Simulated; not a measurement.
# Residual resistivity of an alloy: Os(0001) with 2 layers of random Os-Re, 2x2, part 2 of 2

Aim: the residual resistivity of a random alloy, from Os(0001) with 2 layers of random Os-Re, 2x2 and longer regions.

unnamed code; plane-wave DFT, PBE, PAW files; ballistic transport by layer matching (Landauer), zero bias; PAW set soft_1.

So far. Step 3 (With 6 alloy layers): Over the solved energies the transmission per spin lies between 3.03 and 3.15, out of 4.53 channels of the lead on average (up to 4.55). The log calls the step of a lead's potential too much.

### Step 4. With 10 alloy layers

In 10 layers a share of 0.75 of the sites is given to Re at random. A fresh draw is used; the growth of the resistance with length is what counts.

System of this step: Os(0001) with 10 layers of random Os-Re, 2x2. The cell holds 80 atoms: 50 Os and 30 Re. Its edges and angles: a = 5.468 Å, b = 5.468 Å, c = 43.197 Å, α = 90.0°, β = 90.0°, γ = 120.0°. It derives from Os. Regions: lead, 40 atoms (40 Os); scattering region, 40 atoms (30 Re and 10 Os). The structure is stacked along c, and the current runs across the ab planes.

Input file input.yaml:

```yaml
crystal:
  lattice:
    - [5.4682, 0.0, 0.0]
    - [-2.7341, 4.735600113, 0.0]
    - [0.0, 0.0, 43.197]
  atoms:
    - { symbol: Os, position: [0.1666666667, 0.3333333333, 0.025] }
    - { symbol: Os, position: [0.1666666667, 0.8333333333, 0.025] }
    - { symbol: Os, position: [0.6666666667, 0.3333333333, 0.025] }
    - { symbol: Os, position: [0.6666666667, 0.8333333333, 0.025] }
    - { symbol: Os, position: [0.3333333333, 0.1666666667, 0.075] }
    - { symbol: Os, position: [0.3333333333, 0.6666666667, 0.075] }
    - { symbol: Os, position: [0.8333333333, 0.1666666667, 0.075] }
    - { symbol: Os, position: [0.8333333333, 0.6666666667, 0.075] }
    - { symbol: Os, position: [0.1666666667, 0.3333333333, 0.125] }
    - { symbol: Os, position: [0.1666666667, 0.8333333333, 0.125] }
    - { symbol: Os, position: [0.6666666667, 0.3333333333, 0.125] }
    - { symbol: Os, position: [0.6666666667, 0.8333333333, 0.125] }
    - { symbol: Os, position: [0.3333333333, 0.1666666667, 0.175] }
    - { symbol: Os, position: [0.3333333333, 0.6666666667, 0.175] }
    - { symbol: Os, position: [0.8333333333, 0.1666666667, 0.175] }
    - { symbol: Os, position: [0.8333333333, 0.6666666667, 0.175] }
    - { symbol: Os, position: [0.1666666667, 0.3333333333, 0.225] }
    - { symbol: Os, position: [0.1666666667, 0.8333333333, 0.225] }
    - { symbol: Os, position: [0.6666666667, 0.3333333333, 0.225] }
    - { symbol: Os, position: [0.6666666667, 0.8333333333, 0.225] }
    - { symbol: Re, position: [0.3333333333, 0.1666666667, 0.275] }
    - { symbol: Re, position: [0.3333333333, 0.6666666667, 0.275] }
    - { symbol: Re, position: [0.8333333333, 0.1666666667, 0.275] }
    - { symbol: Re, position: [0.8333333333, 0.6666666667, 0.275] }
    - { symbol: Re, position: [0.1666666667, 0.3333333333, 0.325] }
    - { symbol: Re, position: [0.1666666667, 0.8333333333, 0.325] }
    - { symbol: Re, position: [0.6666666667, 0.3333333333, 0.325] }
    - { symbol: Os, position: [0.6666666667, 0.8333333333, 0.325] }
    - { symbol: Re, position: [0.3333333333, 0.1666666667, 0.375] }
    - { symbol: Os, position: [0.3333333333, 0.6666666667, 0.375] }
    - { symbol: Re, position: [0.8333333333, 0.1666666667, 0.375] }
    - { symbol: Re, position: [0.8333333333, 0.6666666667, 0.375] }
    - { symbol: Re, position: [0.1666666667, 0.3333333333, 0.425] }
    - { symbol: Re, position: [0.1666666667, 0.8333333333, 0.425] }
    - { symbol: Re, position: [0.6666666667, 0.3333333333, 0.425] }
    - { symbol: Re, position: [0.6666666667, 0.8333333333, 0.425] }
    - { symbol: Re, position: [0.3333333333, 0.1666666667, 0.475] }
    - { symbol: Re, position: [0.3333333333, 0.6666666667, 0.475] }
    - { symbol: Os, position: [0.8333333333, 0.1666666667, 0.475] }
    - { symbol: Re, position: [0.8333333333, 0.6666666667, 0.475] }
    - { symbol: Re, position: [0.1666666667, 0.3333333333, 0.525] }
    - { symbol: Re, position: [0.1666666667, 0.8333333333, 0.525] }
    - { symbol: Re, position: [0.6666666667, 0.3333333333, 0.525] }
    - { symbol: Os, position: [0.6666666667, 0.8333333333, 0.525] }
    - { symbol: Os, position: [0.3333333333, 0.1666666667, 0.575] }
    - { symbol: Os, position: [0.3333333333, 0.6666666667, 0.575] }
    - { symbol: Re, position: [0.8333333333, 0.1666666667, 0.575] }
    - { symbol: Re, position: [0.8333333333, 0.6666666667, 0.575] }
    - { symbol: Os, position: [0.1666666667, 0.3333333333, 0.625] }
    - { symbol: Re, position: [0.1666666667, 0.8333333333, 0.625] }
    - { symbol: Re, position: [0.6666666667, 0.3333333333, 0.625] }
    - { symbol: Re, position: [0.6666666667, 0.8333333333, 0.625] }
    - { symbol: Re, position: [0.3333333333, 0.1666666667, 0.675] }
    - { symbol: Re, position: [0.3333333333, 0.6666666667, 0.675] }
    - { symbol: Re, position: [0.8333333333, 0.1666666667, 0.675] }
    - { symbol: Re, position: [0.8333333333, 0.6666666667, 0.675] }
    - { symbol: Os, position: [0.1666666667, 0.3333333333, 0.725] }
    - { symbol: Os, position: [0.1666666667, 0.8333333333, 0.725] }
    - { symbol: Os, position: [0.6666666667, 0.3333333333, 0.725] }
    - { symbol: Re, position: [0.6666666667, 0.8333333333, 0.725] }
    - { symbol: Os, position: [0.3333333333, 0.1666666667, 0.775] }
    - { symbol: Os, position: [0.3333333333, 0.6666666667, 0.775] }
    - { symbol: Os, position: [0.8333333333, 0.1666666667, 0.775] }
    - { symbol: Os, position: [0.8333333333, 0.6666666667, 0.775] }
    - { symbol: Os, position: [0.1666666667, 0.3333333333, 0.825] }
    - { symbol: Os, position: [0.1666666667, 0.8333333333, 0.825] }
    - { symbol: Os, position: [0.6666666667, 0.3333333333, 0.825] }
    - { symbol: Os, position: [0.6666666667, 0.8333333333, 0.825] }
    - { symbol: Os, position: [0.3333333333, 0.1666666667, 0.875] }
    - { symbol: Os, position: [0.3333333333, 0.6666666667, 0.875] }
    - { symbol: Os, position: [0.8333333333, 0.1666666667, 0.875] }
    - { symbol: Os, position: [0.8333333333, 0.6666666667, 0.875] }
    - { symbol: Os, position: [0.1666666667, 0.3333333333, 0.925] }
    - { symbol: Os, position: [0.1666666667, 0.8333333333, 0.925] }
    - { symbol: Os, position: [0.6666666667, 0.3333333333, 0.925] }
    - { symbol: Os, position: [0.6666666667, 0.8333333333, 0.925] }
    - { symbol: Os, position: [0.3333333333, 0.1666666667, 0.975] }
    - { symbol: Os, position: [0.3333333333, 0.6666666667, 0.975] }
    - { symbol: Os, position: [0.8333333333, 0.1666666667, 0.975] }
    - { symbol: Os, position: [0.8333333333, 0.6666666667, 0.975] }
kpoints:
  mp_grid: { grid: [5, 5, 1] }
hamiltonian:
  xc: pbe
  pseudopotentials: { kind: paw, paw: { folder: soft_1 } }
scf:
  occupations: { method: fermi_dirac, width: 0.1 }
output:
  transmission:
    leads: [[0, 8]]
    kmesh: [10, 10]
    e_range: [-0.05, 0.05]
    de: 0.05
  write_potential: true
  write_density: true
  volumetric_format: npy
```

Command:

```sh
$ dft run input.yaml --threads 4 --pin off --max-ram 15360MiB --backend cpu --events-out ev --progress --plain --runs-dir out
```

Numbers of over 12 decimals in the logs are rounded to 6 here.

Log:

```text
[...]
Crystal: 80 atoms, lattice volume = 1118.595 Å³
Basis set: ecut = 420 eV, 21739 PW (Γ)
Bands: 750, of which v1, the nominal top of the filled ones, is band 625 counted from 1 (624 counted from 0)
Symmetry: 1 space group operations
[...]
k-points: 13 of 25 (time reversal used)
[...]
SCF iter   1: F=—  HF=-895422.684637 eV  |F-HF|=—  |Δ(HF+E_count)|=         —  Δρ=1.01e-1  dr2=4.29e3  ethr=3.10e-3  ⟨swp⟩=5.0  Hψ=31531  notcnv=0  defer=24
[...]
SCF iter  11: F=-895375.537640 eV  HF=-895375.537640 eV  |F-HF|=2.08e-8  |Δ(HF+E_count)|=   1.23e-8  Δρ=1.97e-7  dr2=2.07e-8  ethr=8.00e-12  ⟨swp⟩=8.1  Hψ=21603  notcnv=0
SCF 1 converged in 11 iterations: F = -895375.537640 eV  dr2 = 2.07e-8
[...]
transmission: 417 of 4160 steps passed
transmission: 832 of 4160 steps passed
[...]
transmission: 4160 of 4160 steps passed
SCF converged after 11 iterations
Free energy (F): -895375.537640 eV
[...]
Internal energy: -895373.750287 eV  (E = F + TS)
E sigma→0 (E₀):  -895374.643964 eV
Entropy (-TS):   -1.787353 eV (-22.342 meV/atom)
Fermi energy:    25.831021 eV
[...]
--- Band table (eV; the first three rows and the last of 13) ---
  k-point 0: bands = [... 621 lower, 26.6572, 26.6659, 26.6728, 26.6795, 26.6886, 26.7170, 26.7251, 26.7397, ... 121 higher]
  k-point 1: bands = [... 621 lower, 25.9553, 25.9755, 26.0188, 26.0402, 26.0653, 26.1063, 26.1616, 26.1982, ... 121 higher]
  k-point 2: bands = [... 621 lower, 25.5170, 25.5305, 25.5513, 25.5669, 25.6358, 25.7156, 25.7347, 25.8236, ... 121 higher]
  k-point 12: bands = [... 621 lower, 25.6171, 25.6276, 25.6385, 25.6721, 25.7911, 25.9185, 25.9532, 25.9669, ... 121 higher]
--- Transmission ---
  basis      : 223 plane waves across, 80 finite elements along
  points     : 52, standing for a mesh of 10 x 10
[...]
channels       : 4.550000e0 a spin
[...]
junction   : crystal 0 to crystal 0, 0.70 to 39.58 Å
    transmission   : 2.916831e0 a spin
[...]
```

It took 16 min on 4 threads of AMD EPYC 7R13 (Zen 3), shared host; peak memory 8.6 GiB.

This step gave:

```
free energy                                   : -895375.5376 eV
energy at zero smearing                       : -895374.6440 eV
Fermi energy                                  : 25.83 eV
transmission per spin nearest the Fermi level : 2.917
step of the lead's potential                  : 21.9 meV
```

Per spin. Transmission, zone mean against energy, zero at the Fermi level:

| energy (eV) | transmission, zone mean |
| --- | --- |
| -0.0500 | 2.86 |
| 0.0000 | 2.92 |
| 0.0500 | 2.96 |

Over the solved energies the transmission per spin lies between 2.86 and 2.96, out of 4.53 channels of the lead on average (up to 4.55).

### Step 5. The fit

This step: plane-wave DFT, PBE, PAW files; ballistic transport by layer matching (Landauer), zero bias; residual resistivity from the slope of the area resistance, atoms on the host's lattice; PAW set soft_1.

This step gave:

| Property | Result |
| --- | --- |
| resistivity | 15.07 µΩ cm |
| intercept | 0.1063 fΩ m² |
| scatter about the fit | 0.02847 fΩ m² |

Resistance, by row:

| run | length (Å) | T | channels N | RA (fΩ m²) |
| --- | --- | --- | --- | --- |
| n2 | 4.32 | 3.762 | 4.533 | 0.1512 |
| n6 | 12.96 | 3.097 | 4.533 | 0.3418 |
| n10 | 21.6 | 2.909 | 4.533 | 0.4116 |

Area resistance against length of the alloy:

| length of the alloy (Å) | area resistance (fΩ m²) |
| --- | --- |
| 4.32 | 0.151 |
| 12.96 | 0.342 |
| 21.60 | 0.412 |

The area resistance goes from 0.15 to 0.41 fΩ m² between 4.3 and 21.6 Å, a slope of 15 µΩ cm.

By hand from the end points: (0.4116 − 0.1512) fΩ m² / (21.60 − 4.32) Å = 15 µΩ cm, since 1 fΩ m² per Å is 1000 µΩ cm.

### Step 6. Outcome

```
resistivity from the slope  : 15.1 µΩ cm
area resistance over 4.32 Å : 0.151 fΩ m²
area resistance over 13.0 Å : 0.342 fΩ m²
area resistance over 21.6 Å : 0.412 fΩ m²
```

What this shows: The slope gives 15 µΩ cm. The points scatter by 0.028 fΩ m² about the line, with one random draw a length in a 2x2 cell, so the slope is a rough value. Read with a model of isotropic scattering on a spherical Fermi surface and the lead's 1.4×10¹⁵ S/m², this slope means a mean free path near 40 Å (a rough figure, since the alloy's own channel count differs); over these lengths the model's slope is 1.09 times its bulk resistivity, which would be 14 µΩ cm. The atoms sit on the host's lattice, so scattering by size misfit is left out. Spin-orbit coupling is left out, which matters for Os and Re. A lead's potential steps by up to 38 meV from period to period, which the log calls too much, so longer leads could move the result.

[Logs are printed without paths, hosts, clocks, repeated set-up lines and the standing remarks that a program may print on its own settings, such as how far it seeks lower states.]

[Hosts, paths, dates, database ids (printed as entryN), source tags and the programs' standing remarks are cut or masked in the printed files.]
